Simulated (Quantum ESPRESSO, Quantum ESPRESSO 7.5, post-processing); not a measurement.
# 1T-PtTe2, 1 layer: vacuum convergence

Aim: how far one choice must go before the vacuum level and the energy of 1T-PtTe2, 1 layer stand still, and what it costs.

Calculated with Quantum ESPRESSO 7.5; plane-wave DFT, PBE, GBRV ultrasoft pseudopotentials.

Most raw output is cut from this account.

## Step 1: Starting point

The cell holds 3 atoms: 2 Te and 1 Pt. Its edges and angles: a = 4.020 Å, b = 4.020 Å, c = 26.448 Å, α = 90.0°, β = 90.0°, γ = 120.0°. It derives from PtTe2. Vacuum lies along c.

## Step 2: Ground state: 24 Å of vacuum

The first run is the reference of the series.

Input file c0.in:

```
&control
  prefix = 'c0'
  outdir = './out'
  pseudo_dir = './pseudo'
  calculation = 'scf'
  tprnfor = .true.
/
&system
  ibrav = 0
  nat = 3
  ntyp = 2
  ecutwfc = 40
  ecutrho = 200
  occupations = 'smearing'
  smearing = 'fd'
  degauss = 0.004
/
&electrons
  conv_thr = 1e-07
  mixing_beta = 0.4
  electron_maxstep = 120
  mixing_mode = 'local-TF'
/
ATOMIC_SPECIES
  Te  127.6000  te_pbe_v1.uspp.F.UPF
  Pt  195.0840  pt_pbe_v1.4.uspp.F.UPF
CELL_PARAMETERS angstrom
  4.02000000000000 0.00000000000000 0.00000000000000
  -2.01000000000000 3.48142212321344 0.00000000000000
  0.00000000000000 0.00000000000000 26.44832677557552
ATOMIC_POSITIONS crystal
  Te  0.666666666667 0.333333333333 0.453714902339
  Pt  0.000000000000 0.000000000000 0.500000000000
  Te  0.333333333333 0.666666666667 0.546285097661
K_POINTS automatic
  6 6 1 0 0 0
```

Run with:

```
$ OMP_NUM_THREADS=1 mpirun -n 4 pw.x -nk 2 -in c0.in > c0.out
```

The job ended after 14 s (4 MPI ranks of Arm Neoverse V2, shared host; peak memory 0.6 GiB; 54 s of CPU time).

This step gave:

* free energy: -3588.2843 eV
* Fermi energy: -1.179 eV
* valence top, on the run's zero: -1.728 eV
* conduction bottom, on the run's zero: -0.6544 eV
* gap by band count: 1.074 eV

The program's own clock; routines nest. Time by routine:

```
  routine  wall time (s)  calls
    PWSCF          12.98      1
electrons          12.07      1
  c_bands           4.45     13
  cegterg           4.13     52
    h_psi           3.16    246
  mix_rho           2.83     13
     fftw           2.74   5558
 vloc_psi           2.65    246
 sum_band           2.51     13
     newd           1.77     14
     ffts           1.44   1503
 v_of_rho           0.62     14
 init_run           0.53      1
   calbec           0.36    314
```

The run needed 13 iterations to bring the estimated error under 1e-07 Ry; the largest force on any atom, held or free, is 2.18 eV/Å, so this geometry is far from relaxed and its levels are not those of the real material.

## Step 3: Potential by pp.x

plot_num = 11 writes the bare and Hartree potential. It leaves out exchange and correlation, which fade slowly, so it flattens close to the surface.

Input file c0.pot.in:

```
&inputpp
  prefix = 'c0'
  outdir = './out'
  filplot = 'c0.pot.dat'
  plot_num = 11
/
```

Run with:

```
$ OMP_NUM_THREADS=1 mpirun -n 4 pp.x -in c0.pot.in > c0.pot.out
```

Elapsed: 1 s, on 4 MPI ranks; peak memory 0.13 GiB; 3.7 s of CPU time.

Read from the output:

```
potential in the middle of the vacuum, over the valence top : 4.817 eV
```

Electrostatic potential energy of an electron; zero at the highest filled level of the SCF mesh. Potential energy, planar mean against z:

```
z (Å)  potential energy, planar mean (eV)
    0                                4.82
    1                                4.82
    2                                4.82
    3                                4.82
    4                                4.82
    5                                4.82
    6                                4.82
    7                                4.82
    8                                4.81
    9                                4.80
   10                                4.57
   11                                1.71
   12                                16.7
   13                               -12.3
   14                                6.07
   15                                7.27
   16                                4.03
   17                                4.76
   18                                4.81
   19                                4.82
   20                                4.82
   21                                4.82
   22                                4.82
   23                                4.82
   24                                4.82
   25                                4.82
   26                                4.82
```

Inside the slab this potential holds the local part of the pseudopotentials, which can be repulsive at the nuclei; only its value in the vacuum has a meaning of its own.

## Step 4: Ground state: 18 Å of vacuum

c2.in is the input of step 2 with these lines changed:

```diff
@@ -1,3 +1,3 @@
 &control
-  prefix = 'c0'
+  prefix = 'c2'
   outdir = './out'
@@ -29,7 +29,7 @@
   -2.01000000000000 3.48142212321344 0.00000000000000
-  0.00000000000000 0.00000000000000 26.44832677557552
+  0.00000000000000 0.00000000000000 20.44832677557552
 ATOMIC_POSITIONS crystal
-  Te  0.666666666667 0.333333333333 0.453714902339
+  Te  0.666666666667 0.333333333333 0.440133811376
   Pt  0.000000000000 0.000000000000 0.500000000000
-  Te  0.333333333333 0.666666666667 0.546285097661
+  Te  0.333333333333 0.666666666667 0.559866188624
 K_POINTS automatic
```

Run with:

```
$ OMP_NUM_THREADS=1 mpirun -n 4 pw.x -nk 2 -in c2.in > c2.out
```

Run time: 10 s. Hardware: 4 MPI ranks; peak memory 0.51 GiB.

This step gave:

| Quantity | Value |
| --- | --- |
| free energy | -3588.2844 eV |
| Fermi energy | -0.2725 eV |
| valence top, on the run's zero | -0.8225 eV |
| conduction bottom, on the run's zero | 0.2516 eV |

The program's own clock; routines nest. Time by routine:

```
  routine  wall time (s)  calls
    PWSCF           9.63      1
electrons           8.88      1
  c_bands           3.27     13
  cegterg           2.97     52
    h_psi            2.2    245
  mix_rho           1.93     13
 sum_band           1.89     13
     fftw           1.86   5636
 vloc_psi           1.81    245
     newd            1.4     14
     ffts            0.9   1503
 v_of_rho           0.49     14
 init_run           0.43      1
   calbec           0.27    313
```

## Step 5: Potential by pp.x

Input file c2.pot.in:

```
&inputpp
  prefix = 'c2'
  outdir = './out'
  filplot = 'c2.pot.dat'
  plot_num = 11
/
```

Run with:

```
$ OMP_NUM_THREADS=1 mpirun -n 4 pp.x -in c2.pot.in > c2.pot.out
```

Wall time 0.95 s (4 MPI ranks); peak memory 0.11 GiB.

Counted from each run's own zero (the valence top), the vacuum level differs from the first run's by +0 meV.

## Step 6: Ground state: 14 Å of vacuum

c4.in is the input of step 4 with these lines changed:

```diff
@@ -1,3 +1,3 @@
 &control
-  prefix = 'c2'
+  prefix = 'c4'
   outdir = './out'
@@ -29,7 +29,7 @@
   -2.01000000000000 3.48142212321344 0.00000000000000
-  0.00000000000000 0.00000000000000 20.44832677557552
+  0.00000000000000 0.00000000000000 16.44832677557552
 ATOMIC_POSITIONS crystal
-  Te  0.666666666667 0.333333333333 0.440133811376
+  Te  0.666666666667 0.333333333333 0.425575202603
   Pt  0.000000000000 0.000000000000 0.500000000000
-  Te  0.333333333333 0.666666666667 0.559866188624
+  Te  0.333333333333 0.666666666667 0.574424797397
 K_POINTS automatic
```

Run with:

```
$ OMP_NUM_THREADS=1 mpirun -n 4 pw.x -nk 2 -in c4.in > c4.out
```

It took 7 s on 4 MPI ranks; peak memory 0.56 GiB; 28 s of CPU time.

Read from the output:

* Fermi energy: 0.6984 eV
* valence top, on the run's zero: 0.1486 eV
* conduction bottom, on the run's zero: 1.222 eV

The program's own clock; routines nest. Time by routine:

```
  routine  wall time (s)  calls
    PWSCF           6.43      1
electrons            5.8      1
  c_bands           2.28     11
  cegterg           2.09     44
    h_psi           1.56    207
     fftw           1.33   4880
  mix_rho           1.29     11
 vloc_psi           1.29    207
 sum_band           1.18     11
     newd           0.81     12
     ffts           0.64   1251
 init_run           0.37      1
 v_of_rho           0.32     12
   calbec           0.19    267
```

## Step 7: Potential by pp.x

Input file c4.pot.in:

```
&inputpp
  prefix = 'c4'
  outdir = './out'
  filplot = 'c4.pot.dat'
  plot_num = 11
/
```

Run with:

```
$ OMP_NUM_THREADS=1 mpirun -n 4 pp.x -in c4.pot.in > c4.pot.out
```

It took 0.9 s on 4 MPI ranks; peak memory 0.11 GiB; 3.3 s of CPU time.

Counted from each run's own zero (the valence top), the vacuum level differs from the first run's by +1 meV.

## Step 8: Ground state: 12 Å of vacuum

c6.in is the input of step 6 with these lines changed:

```diff
@@ -1,3 +1,3 @@
 &control
-  prefix = 'c4'
+  prefix = 'c6'
   outdir = './out'
@@ -29,7 +29,7 @@
   -2.01000000000000 3.48142212321344 0.00000000000000
-  0.00000000000000 0.00000000000000 16.44832677557552
+  0.00000000000000 0.00000000000000 14.44832677557552
 ATOMIC_POSITIONS crystal
-  Te  0.666666666667 0.333333333333 0.425575202603
+  Te  0.666666666667 0.333333333333 0.415272999649
   Pt  0.000000000000 0.000000000000 0.500000000000
-  Te  0.333333333333 0.666666666667 0.574424797397
+  Te  0.333333333333 0.666666666667 0.584727000351
 K_POINTS automatic
```

Run with:

```
$ OMP_NUM_THREADS=1 mpirun -n 4 pw.x -nk 2 -in c6.in > c6.out
```

The job ended after 6.4 s (4 MPI ranks; peak memory 0.36 GiB; 25 s of CPU time).

Numbers from this step:

| Item | Value |
| --- | --- |
| Fermi energy | 1.387 eV |
| valence top, on the run's zero | 0.8368 eV |
| conduction bottom, on the run's zero | 1.910 eV |

The program's own clock; routines nest. Time by routine:

```
  routine  wall time (s)  calls
    PWSCF           5.87      1
electrons           5.26      1
  c_bands           2.08     11
  cegterg           1.88     44
    h_psi            1.4    202
     fftw            1.2   4906
 vloc_psi           1.17    202
  mix_rho           1.12     11
 sum_band           1.09     11
     newd           0.77     12
     ffts           0.55   1253
 init_run           0.35      1
 v_of_rho           0.29     12
   calbec           0.17    262
```

## Step 9: Potential by pp.x

Input file c6.pot.in:

```
&inputpp
  prefix = 'c6'
  outdir = './out'
  filplot = 'c6.pot.dat'
  plot_num = 11
/
```

Run with:

```
$ OMP_NUM_THREADS=1 mpirun -n 4 pp.x -in c6.pot.in > c6.pot.out
```

It took 0.88 s on 4 MPI ranks; peak memory 0.11 GiB.

Read from the output:

* potential in the middle of the vacuum, over the valence top: 4.816 eV

Counted from each run's own zero (the valence top), the vacuum level differs from the first run's by -1 meV.

## Step 10: Ground state: 10 Å of vacuum

c8.in is the input of step 8 with these lines changed:

```diff
@@ -1,3 +1,3 @@
 &control
-  prefix = 'c6'
+  prefix = 'c8'
   outdir = './out'
@@ -29,7 +29,7 @@
   -2.01000000000000 3.48142212321344 0.00000000000000
-  0.00000000000000 0.00000000000000 14.44832677557552
+  0.00000000000000 0.00000000000000 12.44832677557552
 ATOMIC_POSITIONS crystal
-  Te  0.666666666667 0.333333333333 0.415272999649
+  Te  0.666666666667 0.333333333333 0.401660407069
   Pt  0.000000000000 0.000000000000 0.500000000000
-  Te  0.333333333333 0.666666666667 0.584727000351
+  Te  0.333333333333 0.666666666667 0.598339592931
 K_POINTS automatic
```

Run with:

```
$ OMP_NUM_THREADS=1 mpirun -n 4 pw.x -nk 2 -in c8.in > c8.out
```

Run time: 5.3 s. Hardware: 4 MPI ranks; peak memory 0.33 GiB; 21 s of CPU time.

Numbers from this step:

| Quantity | Value |
| --- | --- |
| free energy | -3588.2839 eV |
| Fermi energy | 2.297 eV |
| valence top, on the run's zero | 1.747 eV |
| conduction bottom, on the run's zero | 2.820 eV |
| gap by band count | 1.073 eV |

The program's own clock; routines nest. Time by routine:

```
  routine  wall time (s)  calls
    PWSCF           4.77      1
electrons           4.23      1
  c_bands           1.64     11
  cegterg           1.53     44
    h_psi           1.12    184
     fftw           0.94   4860
 vloc_psi           0.92    184
  mix_rho            0.9     11
 sum_band           0.89     11
     newd           0.62     12
     ffts           0.41   1253
 init_run           0.31      1
 v_of_rho           0.24     12
   calbec           0.15    244
```

## Step 11: Potential by pp.x

Input file c8.pot.in:

```
&inputpp
  prefix = 'c8'
  outdir = './out'
  filplot = 'c8.pot.dat'
  plot_num = 11
/
```

Run with:

```
$ OMP_NUM_THREADS=1 mpirun -n 4 pp.x -in c8.pot.in > c8.pot.out
```

Elapsed: 0.86 s, on 4 MPI ranks; peak memory 0.11 GiB.

Numbers from this step:

| Item | Value |
| --- | --- |
| potential in the middle of the vacuum, over the valence top | 4.811 eV |

Counted from each run's own zero (the valence top), the vacuum level differs from the first run's by -6 meV.

## Step 12: Self-consistent run: 8 Å of vacuum

c10.in is the input of step 10 with these lines changed:

```diff
@@ -1,3 +1,3 @@
 &control
-  prefix = 'c8'
+  prefix = 'c10'
   outdir = './out'
@@ -29,7 +29,7 @@
   -2.01000000000000 3.48142212321344 0.00000000000000
-  0.00000000000000 0.00000000000000 12.44832677557552
+  0.00000000000000 0.00000000000000 10.44832677557552
 ATOMIC_POSITIONS crystal
-  Te  0.666666666667 0.333333333333 0.401660407069
+  Te  0.666666666667 0.333333333333 0.382836418301
   Pt  0.000000000000 0.000000000000 0.500000000000
-  Te  0.333333333333 0.666666666667 0.598339592931
+  Te  0.333333333333 0.666666666667 0.617163581699
 K_POINTS automatic
```

Run with:

```
$ OMP_NUM_THREADS=1 mpirun -n 4 pw.x -nk 2 -in c10.in > c10.out
```

It took 4.1 s on 4 MPI ranks; peak memory 0.37 GiB; 16 s of CPU time.

Numbers from this step:

```
free energy                          : -3588.2808 eV
Fermi energy                         : 3.561 eV
valence top, on the run's zero       : 3.012 eV
conduction bottom, on the run's zero : 4.080 eV
gap by band count                    : 1.067 eV
```

## Step 13: Electrostatic potential

Input file c10.pot.in:

```
&inputpp
  prefix = 'c10'
  outdir = './out'
  filplot = 'c10.pot.dat'
  plot_num = 11
/
```

Run with:

```
$ OMP_NUM_THREADS=1 mpirun -n 4 pp.x -in c10.pot.in > c10.pot.out
```

Run time: 0.84 s. Hardware: 4 MPI ranks; peak memory 0.11 GiB.

This step gave:

- potential in the middle of the vacuum, over the valence top: 4.787 eV

Counted from each run's own zero (the valence top), the vacuum level differs from the first run's by -30 meV.

## Step 14: The series side by side

All levels:

```
         level  vacuum level over the valence top (eV)  its change from the first (meV)  energy from the first (meV an atom)  SCF iterations  wall time (s)  peak memory (GiB)  CPU time (s)
24 Å of vacuum                                   4.817                                0                                    0              13          13.53                0.6         53.76
18 Å of vacuum                                   4.817                           0.4446                              -0.0171              13          10.17               0.51         40.35
14 Å of vacuum                                   4.817                           0.5242                             -0.03501              11           6.98               0.56          27.6
12 Å of vacuum                                   4.816                          -0.7831                             -0.04698              11           6.42               0.36         25.34
10 Å of vacuum                                   4.811                           -5.884                               0.1419              11           5.32               0.33         20.94
 8 Å of vacuum                                   4.787                           -29.71                                 1.16              11           4.11               0.37         16.11
```

## Step 15: What came out

```yaml
vacuum_level_over_the_valence_top_24_a_of_vacuum: 4.817 eV
cheapest_step_of_the_main_series_that_with_all_steps_before_it_keeps_the_vacuum_level_within_20_mev_of_the_first: 10 Å of vacuum: -6 meV, 21 s of CPU time against 54 s
setting_with_the_largest_shift_of_the_level: 8 Å of vacuum: -30 meV
```

What this shows: The cheapest step of the main series that, with all steps before it, keeps the vacuum level within 20 meV of the first is 10 Å of vacuum: -6 meV, 21 s of CPU time against 54 s. Over the series the energy moves by up to 1.16 meV an atom and the vacuum level by up to 30 meV. The level is read in the middle of the vacuum, where a short gap still holds the tails of both faces. The times come from a shared host and are rough. Peak memory is sampled during the run and can miss the peak. The geometry is as built, not relaxed.

[Logs are printed without paths, hosts, clocks, repeated set-up lines and the standing remarks that a program may print on its own settings, such as how far it seeks lower states.]

[Hosts, paths, dates, database ids (printed as entryN), source tags and the programs' standing remarks are cut or masked in the printed files.]

[Maps of the electrostatic potential energy from the unnamed code leave out the sawtooth potential of an applied field or a dipole correction, so their vacuum need not be flat; planar profiles and work functions include it.]
